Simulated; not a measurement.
## Ionisation potential and electron affinity of AsP (honeycomb bilayer)

How far do hybrids and GW move each band edge of AsP (honeycomb bilayer) on an absolute scale?

Calculated with an electronic-structure code; density functionals and G0W0, plane waves, PAW, Coulomb interaction cut off across the vacuum.

**1. Set-up**

The cell holds 4 atoms: 2 P and 2 As. Its edges and angles: a = 3.440 Å, b = 3.440 Å, c = 34.200 Å, α = 90.0°, β = 90.0°, γ = 120.0°. Regions: layer 1 (PAs-hc), 2 atoms (1 P and 1 As); layer 2 (PAs-hc), 2 atoms (1 P and 1 As). Vacuum lies along c.

The structure was relaxed with PBE-D3(BJ). In the band run's own cell and settings the largest force is 0.11 eV/Å. The runs that relaxed it are not among those shown. The Coulomb interaction is cut off across the vacuum.

**2. PBE, 6×6×1 mesh**

The cheap functional maps the bands first; the places of the edges decide which points the dearer methods must see.

This step: DFT, PBE, plane waves, PAW; PAW set soft_1.

Input file input.yaml:

```yaml
crystal:
  lattice:
    - [3.4395743765, 0.0, 0.0]
    - [-1.7197871883, 2.9787587883, 0.0]
    - [0.0, 0.0, 34.2]
  atoms:
    - { symbol: P, position: [0.3333333333, 0.6666666667, 0.4578477812] }
    - { symbol: As, position: [0.6666666667, 0.3333333333, 0.4192466198] }
    - { symbol: P, position: [0.0, 0.0, 0.5807533802] }
    - { symbol: As, position: [0.6666666667, 0.3333333333, 0.5422745579] }
  periodic: [true, true, false]
kpoints:
  mp_grid: { grid: [6, 6, 1] }
  band_path:
    path:
      - [0, 0, 0]
      - [0.5, 0, 0]
      - [0.3333333333333, 0.3333333333333, 0]
      - [0, 0, 0]
    npoints: 10
hamiltonian:
  xc: pbe
  pseudopotentials: { kind: paw, paw: { folder: soft_1 } }
scf:
  occupations: { method: fermi_dirac, width: 0.02 }
  n_extra_bands: 5
output:
  eigenvalues: true
  forces: true
  stress: true
  write_density: true
  write_potential: true
  elf: true
  volumetric_format: npy
```

Run with:

```
dft run input.yaml --threads 4 --pin off --max-ram 17510MiB --backend cpu --events-out ev --progress --plain --runs-dir out
```

Numbers of over 12 decimals in the logs are rounded to 6 here.

What it wrote:

```text
scf.n_extra_bands = 5 over 20 filled bands (N_el = 40.0): the run solves 25 bands
Engine: dft, aarch64-unknown-linux-gnu
Pseudopotentials: kind: paw
Pseudopotential: P, paw, valence charge 5, recommended cutoff 420 eV (normal), soft_1/P.paw
Pseudopotential: As, paw, valence charge 15, recommended cutoff 420 eV (normal), soft_1/As.paw
Functional definition: PBE
  parameter kappa = 0.804
  parameter beta = 0.066725
  exchange = pbe_x(kappa = kappa, mu = beta*pi^2/3)
  correlation = pbe_c(beta = beta)
Crystal: 4 atoms, lattice volume = 350.402 Å³
Basis set: ecut = 420 eV, 6823 PW (Γ), exchange–correlation on 48×48×480 points (8 copies of the dense FFT grid, shifted against one another)
Bands: 25, of which v1, the nominal top of the filled ones, is band 20 counted from 1 (19 counted from 0)
Symmetry: 6 space group operations
Space group: P3m1 (ITA 156), of the structure as read, at distance tolerance 7.0e-5 Å
k-points: 7 of 36 (time reversal used)
Non-local potential: P, projectors of the file, l = 0: 2, l = 1: 2, l = 2: 1
Non-local potential: As, projectors of the file, l = 0: 2, l = 1: 2, l = 2: 3, l = 3: 1
PAW form: soft (Blöchl's): semilocal exchange-correlation on the pseudo side does not see the compensation charge
PAW one-centre angular grid: P, 110 points (default); XC on 64 Gauss nodes
PAW one-centre angular grid: As, 590 points (default); XC on 64 Gauss nodes
Initial density: superposition of atomic densities (neutral atoms: chi_scale 0, normalization atom)
Initial wavefunctions: pseudopotential atomic-orbital guess
Functional: x = pbe(κ = 0.804, μ = 0.219515), c = pbe(β = 0.066725)
SCF iter   1: F=—  HF=-11223.512535 eV  |F-HF|=—  |Δ(HF+E_count)|=         —  Δρ=1.66e-2  dr2=1.37e0  ethr=3.10e-3  ⟨swp⟩=14.4  Hψ=1305  notcnv=0
preconditioner: auto → Resta (q_TF=auto, 1.900 Å⁻¹)  ε∞=2.0  [insulator: Δε(μ)=0.839 eV  Ē_g=8.903 eV  σ=0.020 eV  W_gap=1.00  n_scr=20 (ndim 8)  ℏωp=8.9 eV  f_vac=0.716  D(μ)=0.00/eV (n_scr^D=0)  ε∞_Penn≈2.0  vacuum switching on, ρ_ref=5.7e-3 e/Å³]
SCF iter   2: F=—  HF=-11223.578851 eV  |F-HF|=—  |Δ(HF+E_count)|=   6.63e-2  Δρ=1.01e-2  dr2=3.94e0  ethr=3.10e-3  ⟨swp⟩=3.9  Hψ=319  notcnv=0  defer=6  recentre
preconditioner: auto → LDOS  [insulator: Δε(μ)=0.054 eV  Ē_g=8.718 eV  σ=0.020 eV  W_gap=0.59  n_scr=20 (ndim 8)  ℏωp=8.9 eV  f_vac=0.718  D(μ)=5.48/eV (n_scr^D=18)  ε∞_Penn≈2.0  β→1.0]
SCF iter   3: F=—  HF=-11223.379793 eV  |F-HF|=—  |Δ(HF+E_count)|=   1.99e-1  Δρ=1.02e-2  dr2=3.88e-1  ethr=3.10e-3  ⟨swp⟩=3.6  Hψ=336  notcnv=0  defer=4
SCF iter   4: F=—  HF=-11223.341350 eV  |F-HF|=—  |Δ(HF+E_count)|=   3.84e-2  Δρ=2.52e-3  dr2=1.72e-1  ethr=9.69e-4  ⟨swp⟩=3.1  Hψ=357  notcnv=0  defer=6
SCF iter   5: F=—  HF=-11223.318717 eV  |F-HF|=—  |Δ(HF+E_count)|=   2.26e-2  Δρ=9.47e-4  dr2=2.10e-2  ethr=4.30e-4  ⟨swp⟩=3.3  Hψ=287  notcnv=0  defer=6
SCF iter   6: F=—  HF=-11223.317783 eV  |F-HF|=—  |Δ(HF+E_count)|=   9.34e-4  Δρ=3.65e-4  dr2=3.73e-3  ethr=5.25e-5  ⟨swp⟩=3.0  Hψ=263  notcnv=0  defer=6
SCF iter   7: F=—  HF=-11223.317831 eV  |F-HF|=—  |Δ(HF+E_count)|=   4.81e-5  Δρ=8.77e-5  dr2=4.63e-5  ethr=9.33e-6  ⟨swp⟩=2.1  Hψ=244  notcnv=0  defer=6
SCF iter   8: F=—  HF=-11223.317869 eV  |F-HF|=—  |Δ(HF+E_count)|=   3.73e-5  Δρ=2.59e-5  dr2=2.87e-6  ethr=1.16e-7  ⟨swp⟩=3.1  Hψ=337  notcnv=0  defer=6
SCF iter   9: F=—  HF=-11223.317870 eV  |F-HF|=—  |Δ(HF+E_count)|=   1.48e-6  Δρ=6.89e-6  dr2=8.98e-7  ethr=7.18e-9  ⟨swp⟩=3.0  Hψ=355  notcnv=0  defer=6
SCF iter  10: F=-11223.317870 eV  HF=-11223.317870 eV  |F-HF|=1.41e-8  |Δ(HF+E_count)|=   1.63e-8  Δρ=2.40e-6  dr2=2.36e-8  ethr=2.50e-10  ⟨swp⟩=21.4  Hψ=1914  notcnv=0
SCF 1 converged in 10 iterations: F = -11223.317870 eV  dr2 = 2.36e-8
[...]
NSCF: frozen V_eff on 31 k-points
WARN: The input density's exchange-correlation potential varies sharply where the density is thin. Do not read a vacuum level from v_tot or v_xc, or from such a field of the output density. On a cell that repeats whose density bears no net charge and no dipole along the vacuum's axis use v_es (v_loc + v_h of the components); under efield.dipole_correction with no amplitude use v_es + v_field, which holds any external [...]
SCF converged after 10 iterations
Free energy (F): -11223.317870 eV
Harris-Foulkes:  -11223.317870 eV  (|F-HF|=1.41e-8)
Internal energy: -11223.317870 eV  (E = F + TS)
E sigma→0 (E₀):  -11223.317870 eV
Entropy (-TS):   -0.000000 eV (-0.000 meV/atom)
Fermi energy:    -4.657187 eV
--- Per-component energies (eV) ---
  E_band       = -1035.126631
  E_kinetic    = 327.764605
  E_local      = -89235.720492  (includes V_loc(G=0)·N_el)
  E_nonlocal   = -719.833895
  E_hartree    = 44549.838306
  E_xc         = -284.382116
  E_vxc        = -266.454608  (∫ρ·V_xc dr)
  E_paw        = -5143.492773  (= ΣΔE_a)
  E_vpaw       = -240.556740  (= ΣTr[D̂ρ^β])
  E_aug_tail   = -0.000012  (compensation charges beyond the density's cutoff)
  E_ewald      = 39282.508506
  E_smearing   = -0.000000  (= −TS)
  E_closure    = -0.000000  (closes the sum)
  Σ components = -11223.317870   (vs F -11223.317870, Δ=0.00e0)
--- Forces (eV/Å), atoms counted from 1 ---
  atom   1  P      0.00000000     0.00000000    -0.09970686
  atom   2  As    -0.00000000    -0.00000000    -0.06599681
  atom   3  P     -0.00000000    -0.00000000     0.05726616
  atom   4  As     0.00000000     0.00000000     0.10845130
  max |Σ_I F_I| component: 1.38e-5 eV/Å
--- 2D stress c σ (N/m, compression-positive) ---
        2.077110       0.000000       0.000000
        0.000000       2.077110       0.000000
        0.000000       0.000000       0.000000
  P = ½ c Tr σ = 2.0771 N/m
--- Band table (eV; the first three rows and the last of 7) ---
  k-point 0: bands = [... 16 lower, -6.0249, -5.5681, -5.5681, -5.0048, -3.1606, -2.4621 (-2.4621°), -2.2662, -2.2662, ... 1 higher]
  k-point 1: bands = [... 16 lower, -6.7504, -6.7285, -6.2840, -4.9849, -3.3659, -2.8278, -1.5628 (-1.5628°), -1.1327, ... 1 higher]
  k-point 2: bands = [... 16 lower, -7.6910, -7.2198, -6.7191, -6.0381, -4.3307, -3.3407, -1.9452, -1.2739, ... 1 higher]
  k-point 6: bands = [... 16 lower, -8.2840, -7.9944, -7.4240, -7.2123, -4.0476, -3.4212, -1.3440, -0.8656, ... 1 higher]
  ° read free of the cell's end (the report's vacuum.weakly_bound_levels)
```

Wall time 4.8 s (4 threads of Arm Neoverse V1, shared host); peak memory 0.6 GiB.

Reading the cycles: dr2 is the Hartree energy of the density residual (eV), the measure of convergence; HF is the Harris–Foulkes estimate of the energy, which meets the free energy F at convergence.

This step gave:

```
filled bands                    : 20
gap                             : 0.5464 eV
valence top at                  : k = (0.067, 0.067, 0.000)
conduction bottom at            : k = (0.350, 0.000, 0.000)
least direct gap                : 1.459 eV
cell height                     : 34.2 Å
thickness between outer atoms   : 5.524 Å
ionisation potential (top face) : 5.372 eV
electron affinity (top face)    : 4.825 eV
```

The gap is indirect, with the least direct gap 0.91 eV higher.

Table of planar mean of the electrostatic potential energy by height above the sheet's middle:

```tsv
height above the sheet's middle (Å)	planar mean of the electrostatic potential energy (eV)
-9.5	-0.480
-9.0	-0.480
-8.5	-0.480
-8.0	-0.480
-7.5	-0.480
-7.0	-0.480
-6.5	-0.482
-6.0	-0.488
-5.5	-0.509
-5.0	-0.586
-4.5	-0.885
-4.0	-2.02
-3.5	-6.46
-3.0	-7.96
-2.5	-9.30
-2.0	-13.6
-1.5	-14.5
-1.0	-10.4
-0.5	-3.19
0.0	-1.51
0.5	-3.79
1.0	-7.82
1.5	-7.60
2.0	-11.5
2.5	-14.0
3.0	-12.5
3.5	-4.92
4.0	-0.819
4.5	0.156
5.0	0.399
5.5	0.459
6.0	0.474
6.5	0.478
7.0	0.479
7.5	0.479
8.0	0.480
8.5	0.480
9.0	0.480
9.5	0.480
```

**3. HSE06, 6×6×1 mesh**

The screened hybrid is the usual rung above semilocal functionals: a quarter of exact exchange, cut off beyond a few ångström.

This step: DFT, HSE06, plane waves, PAW; PAW set soft_1.

Input file input.yaml:

```yaml
crystal:
  lattice:
    - [3.4395743765, 0.0, 0.0]
    - [-1.7197871883, 2.9787587883, 0.0]
    - [0.0, 0.0, 34.2]
  atoms:
    - { symbol: P, position: [0.3333333333, 0.6666666667, 0.4578477812] }
    - { symbol: As, position: [0.6666666667, 0.3333333333, 0.4192466198] }
    - { symbol: P, position: [0.0, 0.0, 0.5807533802] }
    - { symbol: As, position: [0.6666666667, 0.3333333333, 0.5422745579] }
  periodic: [true, true, false]
kpoints:
  mp_grid: { grid: [6, 6, 1] }
  band_path:
    path:
      - [0.0, 0.0, 0.0]
      - [0.5, 0.0, 0.0]
      - [0.3333333333, 0.3333333333, 0.0]
      - [0.0666666667, 0.0666666667, 0.0]
      - [0.35, 0.0, 0.0]
      - [0.25, 0.0, 0.0]
    npoints: 1
hamiltonian:
  xc: hse06
  pseudopotentials: { kind: paw, paw: { folder: soft_1 } }
scf:
  occupations: { method: fixed }
  n_extra_bands: 5
output:
  eigenvalues: true
```

What it wrote:

```text
[...]
davidson cushion auto → on  (no smearing: the cushion is to keep the highest requested band from converging to the state above it; pin scf.eigensolver.cushion to override)
Crystal: 4 atoms, lattice volume = 350.402 Å³
Basis set: ecut = 420 eV, 6823 PW (Γ)
Bands: 25, of which v1, the nominal top of the filled ones, is band 20 counted from 1 (19 counted from 0)
[... 1 set-up line left out ...]
[...]
k-points: 7 of 36 (time reversal used)
[...]
iter 1 solved again at ethr=3.31e-3 eV; its pass at ethr=1.00e-1 eV (dr2=1.32e0 eV) is discarded
[...]
SCF iter  10: F=-11223.316550 eV  HF=-11223.316553 eV  |F-HF|=3.47e-6  |Δ(HF+E_count)|=   2.84e-4  Δρ=6.99e-5  dr2=1.40e-5  ethr=5.72e-6  ⟨swp⟩=3.0  Hψ=413  notcnv=0
SCF 1 stopped early in 10 iterations: F = -11223.316550 eV  dr2 = 1.40e-5
[...]
NSCF: frozen V_eff on 6 k-points
hybrid SCF converged: 2 outer / 13 inner (+10 warm-up), last move |dexx| = 1.31e-6 eV, tail = 1.01e-7 eV
Stability not checked: this state was not tested for a lower state beside it, because the functional holds exact exchange (a hybrid, or Hartree-Fock), whose exchange loop this test does not read (fock_operator; see scf.lower_state_search)
Free energy (F): -11226.426324 eV
Frozen-core exchange: fock
[...]
Internal energy: -11226.426324 eV  (E = F + TS)
E sigma→0 (E₀):  -11226.426324 eV
Fermi energy:    -5.372788 eV
[...]
--- Band table (eV; the first three rows and the last of 7) ---
  k-point 0: bands = [... 16 lower, -6.5223, -6.0309, -6.0309, -5.3728, -2.7672, -2.0507, -1.8997, -1.8997, ... 1 higher]
  k-point 1: bands = [... 16 lower, -7.3269, -7.3085, -6.8061, -5.3884, -3.0925, -2.5216, -1.1237, -0.7444, ... 1 higher]
  k-point 2: bands = [... 16 lower, -8.3518, -7.8434, -7.2954, -6.5355, -4.1506, -3.1109, -1.6304, -0.8838, ... 1 higher]
  k-point 6: bands = [... 16 lower, -9.0152, -8.7282, -8.1193, -7.8326, -3.8849, -3.1992, -0.9192, -0.4358, ... 1 higher]
  the weakly bound empty levels are not read free of the cell's end (exact_exchange)
```

It took 1.8 min on 4 threads; peak memory 4.5 GiB; 6.7 min of CPU time.

This step gave:

* gap: 1.113 eV
* valence top at: k = (0.067, 0.067, 0.000)
* conduction bottom at: k = (0.350, 0.000, 0.000)
* least direct gap: 2.102 eV
* cell height: 34.2 Å
* thickness between outer atoms: 5.524 Å
* ionisation potential (top face): 5.776 eV
* electron affinity (top face): 4.663 eV
* exact-exchange fraction: 0.25

The gap stands +0.57 eV against PBE.

**4. G0W0@PBE, 228 bands, 6×6×1 mesh**

Now the one-shot GW correction: screening in the RPA, then the self-energy of the levels asked for. This step takes PAW set soft_1 files.

This step: G0W0 on PBE, plane waves, PAW; PAW set soft_1.

Input file input.yaml:

```yaml
crystal:
  lattice:
    - [3.4395743765, 0.0, 0.0]
    - [-1.7197871883, 2.9787587883, 0.0]
    - [0.0, 0.0, 34.2]
  atoms:
    - { symbol: P, position: [0.3333333333, 0.6666666667, 0.4578477812] }
    - { symbol: As, position: [0.6666666667, 0.3333333333, 0.4192466198] }
    - { symbol: P, position: [0.0, 0.0, 0.5807533802] }
    - { symbol: As, position: [0.6666666667, 0.3333333333, 0.5422745579] }
  periodic: [true, true, false]
kpoints:
  mp_grid: { grid: [6, 6, 1] }
hamiltonian:
  xc: pbe
  pseudopotentials: { kind: paw, paw: { folder: soft_1 } }
scf:
  occupations: { method: fixed }
gw:
  n_empty_bands: 208
  ecut_chi: 41
  qp_bands: [v2, c2]
  qp_kpoints: band_edges
  screening: { model: contour_deformation }
```

What it wrote:

```text
[...]
Crystal: 4 atoms, lattice volume = 350.402 Å³
Basis set: ecut = 420 eV, 6823 PW (Γ)
Bands: 24, of which v1, the nominal top of the filled ones, is band 20 counted from 1 (19 counted from 0)
[... 1 set-up line left out ...]
[...]
k-points: 7 of 36 (time reversal used)
[...]
1    22     -2.8274    -8.9708    -3.5081   -13.1763  0.7397    -2.1223    -2.1300  root
[...]
6    19     -7.4236   -15.8193     2.4769   -13.1316  0.6915    -7.6350    -7.6344  root
     6    20     -7.2120   -16.1219     2.1380   -13.8243  0.7144    -7.3744    -7.3716  root
     6    21     -4.0475    -7.5516    -3.2023   -11.2212  0.7486    -3.5759    -3.5803  root
     6    22     -3.4208    -7.7291    -3.3050   -11.5487  0.7475    -2.9001    -2.9063  root
[key lines of the parts left out:]
SCF converged after 10 iterations
Free energy (F): -11223.317946 eV
Fermi energy:    -4.984542 eV
```

The job ended after 70 s (4 threads; peak memory 2 GiB; 4.5 min of CPU time).

Numbers from this step:

| Quantity | Value |
| --- | --- |
| bands summed | 228 |
| plane waves in the screening matrix | 197 |
| G0W0 gap on the mesh | 1.308 eV |
| k of the valence top | 0, 0.1667, 0 |
| k of the conduction bottom | 0, 0.3333, 0 |
| starting gap on the mesh | 0.6540 eV |
| least direct G0W0 gap on the computed points | 2.397 eV |

The gap on the mesh goes from 0.65 eV to 1.31 eV, a correction of +0.65 eV. Between the two edge states, bare exchange in place of the xc potential would open the gap by 5.08 eV, and correlation takes back 4.43 eV. The start differs from the 0.55 eV found before because this mesh misses an edge.

**5. G0W0@PBE, 536 bands, 6×6×1 mesh**

Another rung: the empty bands reach about as high as the screening cutoff, so the two stay in balance.

Edit input.yaml of step 4 so:

```diff
@@ -18,5 +18,6 @@
   occupations: { method: fixed }
+  convergence: { dr2_threshold: 1.0e-10 }
 gw:
-  n_empty_bands: 208
-  ecut_chi: 41
+  n_empty_bands: 516
+  ecut_chi: 75.0
   qp_bands: [v2, c2]
```

What it wrote:

```text
[...]
Crystal: 4 atoms, lattice volume = 350.402 Å³
Basis set: ecut = 420 eV, 6823 PW (Γ)
Bands: 24, of which v1, the nominal top of the filled ones, is band 20 counted from 1 (19 counted from 0)
[... 1 set-up line left out ...]
[...]
k-points: 7 of 36 (time reversal used)
[...]
1    22     -2.8277    -8.9709    -3.7519   -13.1764  0.7357    -2.3725    -2.3742  root
[...]
6    19     -7.4239   -15.8194     2.2137   -13.1316  0.6875    -7.9039    -7.8979  root
     6    20     -7.2122   -16.1220     1.8431   -13.8243  0.7115    -7.6713    -7.6668  root
     6    21     -4.0475    -7.5516    -3.3793   -11.2211  0.7457    -3.7552    -3.7572  root
     6    22     -3.4210    -7.7292    -3.4907   -11.5488  0.7446    -3.0898    -3.0922  root
[key lines of the parts left out:]
SCF converged after 15 iterations
Free energy (F): -11223.317946 eV
Fermi energy:    -4.984725 eV
```

The job ended after 6.6 min (4 threads; peak memory 5.6 GiB).

Numbers from this step:

```
bands summed                                 : 536
plane waves in the screening matrix          : 559
G0W0 gap on the mesh                         : 1.420 eV
k of the valence top                         : 0, 0.1667, 0
k of the conduction bottom                   : 0, 0.3333, 0
starting gap on the mesh                     : 0.6541 eV
least direct G0W0 gap on the computed points : 2.485 eV
```

Against the run with 6×6×1 mesh, 208 empty bands, screening to 41 eV, PAW set soft_1 files, the gap moves by +0.11 eV.

**6. Edges on one scale**

Energies in eV below the vacuum level of the top face. Times are wall times on 4 threads of Arm Neoverse V1, shared host, good to a factor of about two.

```tsv
level	mesh	ionisation potential	electron affinity	difference	time
PBE	6×6×1	5.37	4.83	0.55	4.8 s
HSE06	6×6×1	5.78	4.66	1.11	1.8 min
G0W0@PBE, 228 bands	6×6×1	5.57	4.26	1.31	70 s
G0W0@PBE, 536 bands	6×6×1	5.88	4.46	1.42	6.6 min
```

**7. Summary of results**

```yaml
pbe: IP 5.37 eV, EA 4.83 eV
hse06: IP 5.78 eV, EA 4.66 eV
g0w0_pbe_536_bands_short_of_the_band_limit: IP 5.88 eV, EA 4.46 eV
estimated_g0w0_limit: IP 6.11 eV, EA 4.61 eV
known_limits: not at the basis limit; coarse mesh for a sheet; no spin-orbit coupling
```

**Reading.** From 228 to 536 bands the ionisation potential grows by +0.31 eV while the gap changes by +0.11 eV. A line in one over the bands estimates limits of 6.11 eV and 4.61 eV. The sheet has a dipole: the vacuum levels of its two faces differ (by 0.96 eV in one of the runs), so the bottom face's values shift. The 6×6×1 mesh misses a band edge: over a band path and the mesh of a run apart the PBE gap is 0.55 eV, so the G0W0 gap over the zone may lie about 0.11 eV below its value on the mesh. Absolute G0W0 levels, the valence edge above all, usually converge more slowly with bands than the gap, and all values hold for this one mesh. The mesh in the plane is coarse for a sheet; gap and any exciton binding can still move on denser ones. The many-body steps are scalar-relativistic: spin-orbit coupling is not in them.

[Paths, hosts, dates, memory and timing lines, banners, echoed tables and standing remarks are left out of the program output.]

[Logs are printed without paths, hosts, clocks, repeated set-up lines and the standing remarks that a program may print on its own settings, such as how far it seeks lower states.]

[Runs of the session that timed out or met a known fault of the program may be left out.]

[Cells called generated may have been cut or substituted from an entry of the Crystallography Open Database or the Materials Project.]

[Hosts, paths, dates, database ids (printed as entryN), source tags and the programs' standing remarks are cut or masked in the printed files.]
